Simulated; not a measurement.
## InTe monolayer: energy less the reference against strain, fitted and tested on a withheld row

System: InTe monolayer, 2 In and 2 Te in the cell. From the study “InTe monolayer under biaxial strain in the plane of the sheet”.

Method: DFT PBE, scalar-relativistic, plane waves, PAW; PAW set soft_1. Settings shared by all rows: cutoff 420 eV, 9×9×1 k-mesh. Spin-orbit coupling is left out, which can matter for the heavy elements here. The starting cell was built on a prototype and not taken from a measurement. Only the zone centre was solved, so an instability at another wavevector cannot show here.

Energies are extrapolated to zero smearing, and E0 is that at rest; the cell is clamped and the atoms are relaxed.

Computed values, one withheld:

```
strain (%)  energy less the reference (meV/atom)
        -3                                 12.91
        -2                                  5.61
        -1                                  1.37
         0                                  0.00
         1                                  1.31
         2                                     ?
         3                                 11.22
         4                                 19.48
         5                                 29.72
```

What energy less the reference should the row at strain = 2 % hold? Fit a suitable law to the other rows.

**Law.** Counted from rest, the energy starts with the square of the strain, and a cubic term holds the first anharmonic part. In symbols, E = c2 x² + c3 x³, x in %, with energy less the reference in meV/atom.

**Fit.** Least squares on 7 rows gives c2 = 1.3413 and c3 = -0.030643.

```
strain (%)  computed     fit  computed − fit
        -3     12.91  12.899           0.011
        -2      5.61   5.610           0.000
        -1      1.37   1.372          -0.002
         1      1.31   1.311          -0.001
         3     11.22  11.244          -0.024
         4     19.48  19.500          -0.020
         5     29.72  29.702           0.018
```

The cubic term is negative, so stretching costs less than compression of the same size.

**Prediction.** At strain = 2 % the law predicts 5.120 meV/atom. The computed value is 5.11 meV/atom, 0.010 below the prediction. The row lies between fitted rows, so this is an interpolation. The miss is smaller than the rms residual of the fit, 0.014.

Wall times in the study that this comes from, which may hold more runs than are used here (PBE, InTe, 4 atoms, k-mesh 9×9×1, cutoff 420 eV), all on 4 threads of Intel Xeon Platinum 8488C (Sapphire Rapids), shared host:

| run | runs | wall time |
| --- | --- | --- |
| cell relaxation | 2 | 13 to 34 s each |
| DFPT phonons | 9 | 88 to 99 s each |
| relaxation of atoms | 8 | 16 to 23 s each |

[Logs are printed without paths, hosts, clocks, repeated set-up lines and the standing remarks that a program may print on its own settings, such as how far it seeks lower states.]

[Hosts, paths, dates, database ids (printed as entryN), source tags and the programs' standing remarks are cut or masked in the printed files.]
